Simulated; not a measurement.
# Scatterers in a linear Cu chain

Wanted: T(E), conductance and thermopower of the chain with each of a few defects.

Program: an electronic-structure code. Level of theory: DFT RPBE, plane waves, PAW; relaxation of a chain's period, in the first sound run; inputs show where later runs differ. Results are calculated unless marked as measured.

Report form: the programs' logs are mostly left out.

### Step 1. The starting structure

The cell holds 1 atom: 1 Cu. Its edges and angles: a = 7.500 Å, b = 7.500 Å, c = 2.455 Å, α = 90.0°, β = 90.0°, γ = 90.0°. Vacuum lies along a and b. The structure's axis is c.

As a file:

```cif
data_structure
_symmetry_space_group_name_H-M 'P 1'
_symmetry_Int_Tables_number 1
_cell_length_a 7.5000
_cell_length_b 7.5000
_cell_length_c 2.4552
_cell_angle_alpha 90.000
_cell_angle_beta 90.000
_cell_angle_gamma 90.000
_cell_volume 138.10
loop_
_atom_site_label
_atom_site_type_symbol
_atom_site_fract_x
_atom_site_fract_y
_atom_site_fract_z
_atom_site_occupancy
Cu1 Cu 0.50000 0.50000 0.00000 1
```

### Step 2. Relaxing the period

Band widths follow the bond lengths, so the chain is relaxed first. The atoms and the third cell vector are free; the box across stays fixed as vacuum. Moments are seeded so that a magnetic state can form if it lies lower. A Fermi-Dirac smearing is set since the result may be a metal. The pressure printed is a third of the stress's trace over the whole box, vacuum included; only the stress along the axis is relaxed.

File input.yaml:

```yaml
crystal:
  lattice:
    - [7.5, 0.0, 0.0]
    - [0.0, 7.5, 0.0]
    - [0.0, 0.0, 2.4552]
  atoms:
    - { symbol: Cu, position: [0.5, 0.5, 0.0], spin: 0.5 }
magnetization:
  spin_polarized: true
kpoints:
  mp_grid: { grid: [1, 1, 33] }
scf:
  occupations: { method: fermi_dirac, width: 0.05 }
hamiltonian:
  xc: rpbe
relax:
  cell: { fix: [a, b, alpha, beta, gamma] }
  max_steps: 60
```

Command:

```console
dft run input.yaml --threads 4 --pin off --max-ram 8192MiB --backend cpu --events-out ev --progress --plain --runs-dir out
```

Elapsed: 6.6 s, on 4 threads of Intel Xeon Platinum 8488C (Sapphire Rapids), shared host; peak memory 0.47 GiB; 20 s of CPU time.

Relaxation path:

```csv
step,energy less that of the first step (eV),largest force component (eV/Å),pressure (GPa),volume (Å³)
1,0.0000,0.0000,-0.47,138.10
2,-0.0132,0.0000,-0.37,136.09
3,-0.0244,0.0000,0.03,130.63
4,-0.0256,0.0000,-0.07,131.86
5*,-0.0248,0.0000,-0.07,131.86
```

Relaxation steps marked * repeat the geometry before them on a plane-wave basis chosen anew for their cell, so energy and pressure can jump there.

```csv
cell as run,before,after,change
c (Å),2.455,2.344,-4.5 %
```

Final coordinates:

```xyz
1
Lattice="7.5000 0.0000 0.0000 0.0000 7.5000 0.0000 0.0000 0.0000 2.3442" Properties=species:S:1:pos:R:3
Cu    3.7500    3.7500    0.0000
```

Numbers from this step:

| Quantity | Value |
| --- | --- |
| energy at zero smearing | -6628.6620 eV |
| cell length along the wire | 2.344 Å |

The cell's length comes to 2.344 Å with no moment.

### Step 3. The perfect wire

This step: DFT RPBE, plane waves, PAW; channels and complex bands of a perfect chain.

At the relaxed period the Bloch states of the perfect chain are found at each energy: those that move forward count the open channels, and those that decay describe how a disturbance dies away inside the wire itself. An energy step of 0.035 eV is under the 0.039 eV that the program asks for its thermal average at 300 K.

input.yaml, the sections that differ from step 2:

```yaml
crystal:
  lattice:
    - [7.5, 0.0, 0.0]
    - [0.0, 7.5, 0.0]
    - [0.0, 0.0, 2.3442388205]
  atoms:
    - { symbol: Cu, position: [0.5, 0.5, 0.0] }
kpoints:
  mp_grid: { grid: [1, 1, 35] }
output:
  transmission:
    e_range: [-2, 2]
    de: 0.035
    kmesh: [1, 1]
    reduced_basis: true
    leads: [[0, 0]]
# scf, hamiltonian: as in step 2
# magnetization: removed
# relax: removed
```

Wall time 6.1 s (4 threads); peak memory 0.49 GiB.

This step gave:

```
energy at zero smearing                                  : -6628.6622 eV
channels at the energy nearest the Fermi level, one spin : 1
conductance of the lead as this run defines it           : 1.074 G₀
band gap                                                 : 0 eV
```

Open channels of the lead, one spin against energy, zero at the Fermi level:

```csv
energy (eV),"open channels of the lead, one spin"
-2.00,1
-1.90,1
-1.79,1
-1.69,1
-1.58,3
-1.48,3
-1.37,3
-1.23,3
-1.12,3
-1.02,3
-0.92,4
-0.81,4
-0.70,6
-0.60,6
-0.49,6
-0.39,4
-0.28,4
-0.18,4
-0.07,1
-0.01,1
0.07,1
0.17,1
0.28,1
0.38,1
0.48,1
0.59,1
0.69,1
0.80,1
0.91,1
1.01,1
1.11,1
1.22,1
1.36,1
1.47,1
1.57,1
1.68,1
1.78,1
1.89,1
1.99,1
```

The slowest values at each energy, most degenerate partners merged, listed up to 1.5 1/Å. The Im kz of the slowest decaying states by energy, zero at the Fermi level:

```csv
energy (eV),decay 1 (Å⁻¹),decay 2 (Å⁻¹),decay 3 (Å⁻¹),decay 4 (Å⁻¹)
-2.000,0.509,0.734,1.16,1.18
-1.790,0.363,0.662,1.09,1.11
-1.615,0.143,0.592,1.03,1.04
-1.405,0.491,0.928,0.938,1.28
-1.195,0.353,0.793,0.802,1.26
-0.985,0.0617,0.583,0.591,1.24
-0.810,0.162,0.181,1.22,1.25
-0.600,1.19,1.24,1.35,-
-0.390,0.379,0.380,1.17,1.22
-0.215,0.666,0.666,1.14,1.21
-0.005,0.155,0.256,0.854,0.854
0.205,0.279,0.406,0.984,0.984
0.415,0.346,0.509,1.06,1.08
0.590,0.383,0.577,1.04,1.15
0.800,0.412,0.646,1.01,1.13
1.010,0.43,0.704,0.978,1.12
1.185,0.437,0.746,0.952,1.11
1.395,0.439,0.791,0.921,1.10
1.605,0.432,0.832,0.888,1.07
1.815,0.419,0.853,0.868,1.04
```

By hand: the program gives 1.4797 × 10^14 S/m² over the cell's cross-section of 56.25 Å² = 5.625 × 10^-19 m², so one cell conducts 8.323 × 10^-5 S. Divided by G0 = 2e²/h = 7.748 × 10^-5 S this is 1.07 G0, a resistance of 12.0 kΩ.

At the computed energy nearest the Fermi level there are 1 channel a spin, and the thermal average gives 1.07 G₀.

### Step 4. Relaxing the junction, 15 atoms, spin collinear, defect NO placed at the side, bridge site

This step: DFT RPBE, plane waves, PAW; relaxation of a junction in a chain, ends held.

System of this step: linear Cu chain, NO placed at the side, bridge site. The cell holds 15 atoms: 13 Cu, 1 N and 1 O. Cell: a = 7.500 Å, b = 7.500 Å, c = 30.475 Å, α = 90.0°, β = 90.0°, γ = 90.0°. Regions: held atoms, 7 atoms (7 Cu); free atoms, 8 atoms (6 Cu, 1 N and 1 O). Vacuum lies along a and b. The structure's axis is c.

8 atoms at the defect are free to relax, while 7 stay where the perfect chain has them, so that the ends still repeat as a lead.

File input.yaml:

```yaml
crystal:
  lattice:
    - [7.5, 0.0, 0.0]
    - [0.0, 7.5, 0.0]
    - [0.0, 0.0, 30.475104666]
  atoms:
    - { symbol: Cu, position: [0.5, 0.5, 0.0] }
    - { symbol: Cu, position: [0.5, 0.5, 0.076923077] }
    - { symbol: Cu, position: [0.5, 0.5, 0.153846154] }
    - { symbol: Cu, position: [0.5, 0.5, 0.230769231] }
    - { symbol: Cu, position: [0.5, 0.5, 0.307692308] }
    - { symbol: Cu, position: [0.5, 0.5, 0.384615385] }
    - { symbol: Cu, position: [0.5, 0.5, 0.461538462] }
    - { symbol: Cu, position: [0.5, 0.5, 0.538461538] }
    - { symbol: Cu, position: [0.5, 0.5, 0.615384615] }
    - { symbol: Cu, position: [0.5, 0.5, 0.692307692] }
    - { symbol: Cu, position: [0.5, 0.5, 0.769230769] }
    - { symbol: Cu, position: [0.5, 0.5, 0.846153846] }
    - { symbol: Cu, position: [0.5, 0.5, 0.923076923] }
    - { symbol: "N", position: [0.5, 0.705279346, 0.501820522], spin: 0.3 }
    - { symbol: O, position: [0.5, 0.861279346, 0.518227356], spin: 0.3 }
magnetization:
  spin_polarized: true
kpoints:
  mp_grid: { grid: [1, 1, 2] }
scf:
  occupations: { method: fermi_dirac, width: 0.05 }
hamiltonian:
  xc: rpbe
relax:
  constraints: [{ sites: [0, 1, 2, 3, 10, 11, 12] }]
  f_tol: 0.03
  max_steps: 40
```

The job ended after 5.9 min (4 threads; peak memory 4.2 GiB; 22 min of CPU time).

Step by step:

```csv
step,energy less that of the first step (eV),largest force component (eV/Å)
1,0.0000,3.2638
2,-0.2439,1.6342
3,-0.4787,1.2441
4,-0.5921,0.2994
5,-0.7185,0.3232
6,-0.8581,0.4432
7,-0.9873,0.3303
8,-1.1252,0.3241
9,-1.2096,0.1205
10,-1.2469,0.0641
11,-1.2543,0.2841
12,-1.2574,0.0282
13,-1.2574,0.0280
14,-1.2592,0.0880
15,-1.2600,0.0510
16,-1.2601,0.0132
```

The run keeps the 2 symmetry operations that it works with, so distortions that break them were not tested.

The atoms that moved most (Å):

```csv
atom,dx,dy,dz,length
Cu8,0.000,0.971,0.591,1.137
Cu7,0.000,0.961,-0.585,1.125
Cu10,0.000,1.021,0.192,1.039
Cu5,0.000,1.010,-0.188,1.027
O15,0.000,0.243,-0.558,0.609
Cu9,0.000,-0.035,0.394,0.396
Cu6,0.000,-0.039,-0.389,0.391
N14,0.000,0.192,-0.056,0.200
```

The relaxed structure:

```cif
data_structure
_symmetry_space_group_name_H-M 'P 1'
_symmetry_Int_Tables_number 1
_cell_length_a 7.5000
_cell_length_b 7.5000
_cell_length_c 30.4751
_cell_angle_alpha 90.000
_cell_angle_beta 90.000
_cell_angle_gamma 90.000
_cell_volume 1714.22
loop_
_atom_site_label
_atom_site_type_symbol
_atom_site_fract_x
_atom_site_fract_y
_atom_site_fract_z
_atom_site_occupancy
Cu1 Cu 0.50000 0.50000 0.00000 1
Cu2 Cu 0.50000 0.50000 0.07692 1
Cu3 Cu 0.50000 0.50000 0.15385 1
Cu4 Cu 0.50000 0.50000 0.23077 1
Cu5 Cu 0.50000 0.63461 0.30152 1
Cu6 Cu 0.50000 0.49478 0.37185 1
Cu7 Cu 0.50000 0.62811 0.44233 1
Cu8 Cu 0.50000 0.62944 0.55787 1
Cu9 Cu 0.50000 0.49537 0.62831 1
Cu10 Cu 0.50000 0.63616 0.69861 1
Cu11 Cu 0.50000 0.50000 0.76923 1
Cu12 Cu 0.50000 0.50000 0.84615 1
Cu13 Cu 0.50000 0.50000 0.92308 1
N14 N 0.50000 0.73090 0.50000 1
O15 O 0.50000 0.89371 0.49991 1
```

This step gave:

```yaml
energy_at_zero_smearing: -87126.2681 eV
```

The largest force component on a free atom ends at 0.013 eV/Å, under the limit of 0.03. N ends nearest to O at 1.22 Å, Cu at 1.92 Å and Cu at 1.92 Å. 4 atoms of the wire itself, hydrogen apart, moved by over 0.45 Å, up to 1.14 Å.

### Step 5. The open system, 15 atoms, defect NO placed at the side, bridge site

This step: DFT RPBE, plane waves, PAW; transmission of a junction in a chain.

The cell is now read as a scatterer between two semi-infinite leads, named by two sites one period apart. The scattering states in its self-consistent potential are matched to the leads' states at each energy. One point across is taken, as for a wire in vacuum.

File input.yaml:

```yaml
crystal:
  lattice:
    - [7.5, 0.0, 0.0]
    - [0.0, 7.5, 0.0]
    - [0.0, 0.0, 30.475104666]
  atoms:
    - { symbol: Cu, position: [0.5, 0.5, 0.0] }
    - { symbol: Cu, position: [0.5, 0.5, 0.076923077] }
    - { symbol: Cu, position: [0.5, 0.5, 0.153846154] }
    - { symbol: Cu, position: [0.5, 0.5, 0.230769231] }
    - { symbol: Cu, position: [0.5, 0.6346148744, 0.3015248092] }
    - { symbol: Cu, position: [0.5, 0.4947787196, 0.3718522408] }
    - { symbol: Cu, position: [0.5, 0.6281056697, 0.4423336962] }
    - { symbol: Cu, position: [0.5, 0.629435136, 0.5578698696] }
    - { symbol: Cu, position: [0.5, 0.4953661401, 0.6283139744] }
    - { symbol: Cu, position: [0.5, 0.6361648786, 0.6986086497] }
    - { symbol: Cu, position: [0.5, 0.5, 0.769230769] }
    - { symbol: Cu, position: [0.5, 0.5, 0.846153846] }
    - { symbol: Cu, position: [0.5, 0.5, 0.923076923] }
    - { symbol: "N", position: [0.5, 0.7308965011, 0.4999982634] }
    - { symbol: O, position: [0.5, 0.8937058702, 0.4999121868] }
kpoints:
  mp_grid: { grid: [1, 1, 4] }
scf:
  occupations: { method: fermi_dirac, width: 0.05 }
hamiltonian:
  xc: rpbe
output:
  transmission:
    e_range: [-2, 2]
    de: 0.035
    kmesh: [1, 1]
    reduced_basis: true
    leads: [[12, 0]]
  dos: { projected: true, e_range: [-4, 3] }
  write_potential: true
  write_density: true
  volumetric_format: npy
  elf: true
```

Wall time 56 s (4 threads); peak memory 3.1 GiB; 3.4 min of CPU time.

Numbers from this step:

```
energy at zero smearing                                      : -87126.2827 eV
transmission at the energy nearest the Fermi level, one spin : 0.7905
step of the lead's Hamiltonian                               : 29.6 meV
conductance of the junction                                  : 0.7820 G₀
```

Table of transmission, one spin by energy, zero at the Fermi level:

energy (eV), transmission, one spin and a bar:
```
   -2.000      0.712 #####################
   -1.895      0.231 ######
   -1.790      0.042 
   -1.685      0.040 
   -1.615      0.813 ########################
   -1.510      0.332 #########
   -1.405      0.103 ##
   -1.300      0.171 ####
   -1.195      0.413 ############
   -1.090      0.748 ######################
   -1.055      0.981 #############################
   -0.985      0.278 #######
   -0.915      0.147 ###
   -0.810      0.252 #######
   -0.705      0.106 ##
   -0.600      0.133 ###
   -0.495      0.381 ###########
   -0.390      0.707 #####################
   -0.285      0.974 #############################
   -0.250      1.000 ##############################
   -0.215      0.987 ##############################
   -0.110      0.792 ########################
   -0.005      0.791 #######################
    0.100      0.682 ####################
    0.205      0.575 #################
    0.310      0.478 ##############
    0.415      0.393 ###########
    0.485      0.343 #########
    0.590      0.280 ########
    0.695      0.229 ######
    0.800      0.188 #####
    0.905      0.156 ####
    1.010      0.131 ###
    1.115      0.112 ##
    1.185      0.102 ##
    1.290      0.090 ##
    1.395      0.082 #
    1.500      0.076 #
    1.605      0.073 #
    1.710      0.072 #
    1.815      0.074 #
    1.885      0.077 #
```

Table of open channels of the lead, one spin by energy, zero at the Fermi level:

```csv
energy (eV),"open channels of the lead, one spin"
-2.000,1
-1.895,1
-1.790,1
-1.685,1
-1.615,1
-1.510,3
-1.405,3
-1.300,3
-1.195,3
-1.090,3
-0.985,4
-0.915,4
-0.810,6
-0.705,6
-0.600,6
-0.495,6
-0.390,4
-0.285,4
-0.215,4
-0.110,3
-0.005,1
0.100,1
0.205,1
0.310,1
0.415,1
0.485,1
0.590,1
0.695,1
0.800,1
0.905,1
1.010,1
1.115,1
1.185,1
1.290,1
1.395,1
1.500,1
1.605,1
1.710,1
1.815,1
1.885,1
```

Projected DOS an atom over height of the atomic layer and energy from the Fermi level. Layers: Cu Cu Cu Cu Cu Cu Cu NO Cu Cu Cu Cu Cu Cu (hydrogen named only where alone); broadened by a Gaussian of 0.15 eV, since few k-points sample the long cell.

Ten even steps from '0' (0.0 states/eV) to '9' (12.2 states/eV), each cell a mean:
```
00000000000000
00000000000000
00000000000000
00000000000000
00000001000000
10000001000000
33320000000233
56652000002566
99897200027989
65668700078765
32335910195332
32323520263232
22112270722112
00001180811000
00000150510000
00000130310000
00000110110000
00000010100000
00000000000000
00000000000000
00000000000000
00000000000000
```
Columns: height of the atomic layer (Å) from 0 to 28.1 (not evenly spaced); rows upwards: energy from the Fermi level (eV) from -3.98 to 1.47.

ELF in the cb plane at fractional x = 0.500, with atoms of Cu and N and O within 0.2 Å of it. It is the smooth field of the valence electrons, not physical close to the nuclei.

Values, 11 rows by 16 columns, each cell a mean:
```
0.02 0.03 0.07 0.07 0.02 0.02 0.02 0.18 0.83 0.82 0.30 0.02 0.02 0.02 0.06 0.07
0.06 0.09 0.12 0.13 0.06 0.07 0.11 0.07 0.57 0.61 0.11 0.11 0.08 0.06 0.12 0.13
0.17 0.20 0.14 0.16 0.15 0.22 0.20 0.16 0.52 0.53 0.18 0.20 0.22 0.16 0.14 0.16
0.21 0.25 0.31 0.40 0.23 0.28 0.24 0.47 0.58 0.67 0.42 0.28 0.28 0.25 0.31 0.41
0.26 0.25 0.28 0.33 0.23 0.28 0.24 0.43 0.22 0.24 0.38 0.26 0.27 0.25 0.28 0.33
0.44 0.37 0.23 0.23 0.28 0.54 0.24 0.22 0.11 0.07 0.21 0.24 0.44 0.38 0.23 0.24
0.18 0.18 0.20 0.19 0.14 0.20 0.20 0.24 0.08 0.04 0.22 0.23 0.18 0.17 0.18 0.21
0.15 0.18 0.10 0.07 0.13 0.15 0.13 0.12 0.02 0.01 0.10 0.13 0.14 0.14 0.08 0.09
0.10 0.12 0.04 0.02 0.08 0.11 0.06 0.01 0.00 0.00 0.01 0.05 0.11 0.09 0.03 0.03
0.04 0.04 0.01 0.01 0.02 0.04 0.01 0.01 0.05 0.06 0.01 0.01 0.04 0.03 0.01 0.01
0.01 0.01 0.01 0.02 0.01 0.01 0.00 0.10 0.50 0.53 0.17 0.00 0.01 0.01 0.01 0.02
```
Columns run along c (16.0 Å, from fractional 0.21 to 0.73 of the cell), rows up along b (7.5 Å). Atoms in or near the plane, at fractional coordinates: Cu at (0.23, 0.50), Cu at (0.30, 0.63), Cu at (0.37, 0.49), Cu at (0.44, 0.63), Cu at (0.56, 0.63), Cu at (0.63, 0.50), Cu at (0.70, 0.64), N at (0.50, 0.73), O at (0.50, 0.89).

Electrostatic potential energy in the cb plane at fractional x = 0.500, with atoms of Cu and N and O within 0.2 Å of it. With pseudopotentials it is smooth inside the atoms' cores, unlike the true potential.

Values in eV, 11 rows by 16 columns, each cell a mean:
```
  2   2   2   2   2   2   2   2 -16 -24   2   2   2   2   2   2
  2   2   1   0   2   2   1   0 -22 -31   0   1   2   2   1   0
  2   1  -7  -9   1   2  -2 -10 -27 -35 -10  -5   1   1  -7 -10
  0  -1 -31 -40  -2  -1 -18 -47 -21 -24 -43 -27  -1  -1 -32 -40
-24 -21 -26 -34 -15 -27 -18 -44  -6  -3 -39 -25 -22 -20 -26 -33
-41 -36  -3  -4 -28 -48  -6  -6   0   0  -5  -4 -41 -37  -3  -3
-15 -12   1   1 -10 -21  -1   1   1   1   1   0 -17 -15   1   1
  0   0   2   2   0  -1   1   2   2   2   2   1   0   0   1   2
  2   2   2   2   1   1   2   2   2   2   2   2   1   1   2   2
  2   2   2   2   2   2   2   2   2   2   2   2   2   2   2   2
  2   2   2   2   2   2   2   2   1   1   2   2   2   2   2   2
```
Columns run along c (16.0 Å, from fractional 0.21 to 0.73 of the cell; values clipped at the 3rd and 97th percentile), rows up along b (7.5 Å). Atoms in or near the plane, at fractional coordinates: Cu at (0.23, 0.50), Cu at (0.30, 0.63), Cu at (0.37, 0.49), Cu at (0.44, 0.63), Cu at (0.56, 0.63), Cu at (0.63, 0.50), Cu at (0.70, 0.64), N at (0.50, 0.73), O at (0.50, 0.89).

Valence density in the cb plane at fractional x = 0.500, with atoms of Cu and N and O within 0.2 Å of it. It is the smooth field of the valence electrons, not physical close to the nuclei.

Ten steps, logarithmic in the rise over the least value, from '0' (0 e/Å³) to '9' (51 e/Å³), each cell a mean:
```
00000000000000000000000233200000000000000000
00000000000000000000001355310000000000000000
00000000000000000000001355310000000000000000
00000000000000000000001244210000000000000000
00000001110000000001101344311110000000001110
00000014541000000014432344323542000000014541
00000037973000000148862233226884100000037973
01211137973111211148962111126984111211137973
15652114541125641125641000014652114652114541
27984101110138972111110000001111127983101110
26873000000037962000000000000000026973000000
12431000000013431000000000000000013431000000
00100000000001100000000000000000000100000000
00000000000000000000000000000000000000000000
00000000000000000000000000000000000000000000
00000000000000000000000000000000000000000000
00000000000000000000000000000000000000000000
00000000000000000000000000000000000000000000
00000000000000000000000000000000000000000000
00000000000000000000000011000000000000000000
```
Columns run along c (16.0 Å, from fractional 0.21 to 0.73 of the cell), rows up along b (7.5 Å). Atoms in or near the plane, at fractional coordinates: Cu at (0.23, 0.50), Cu at (0.30, 0.63), Cu at (0.37, 0.49), Cu at (0.44, 0.63), Cu at (0.56, 0.63), Cu at (0.63, 0.50), Cu at (0.70, 0.64), N at (0.50, 0.73), O at (0.50, 0.89).

By hand: the program gives 1.0772 × 10^14 S/m² over the cell's cross-section of 56.25 Å² = 5.625 × 10^-19 m², so one cell conducts 6.059 × 10^-5 S. Divided by G0 = 2e²/h = 7.748 × 10^-5 S this is 0.782 G0, a resistance of 16.5 kΩ.

The conductance is 0.782 G₀, with 1 channel a spin open in the lead. The lead's Hamiltonian steps by 29.6 meV, which the program calls too much for a lead. The largest term of the program's error estimate is 7 %.

[end of part 1 of 3]

[Logs are printed without paths, hosts, clocks, repeated set-up lines and the standing remarks that a program may print on its own settings, such as how far it seeks lower states.]

[Hosts, paths, dates, database ids (printed as entryN), source tags and the programs' standing remarks are cut or masked in the printed files.]
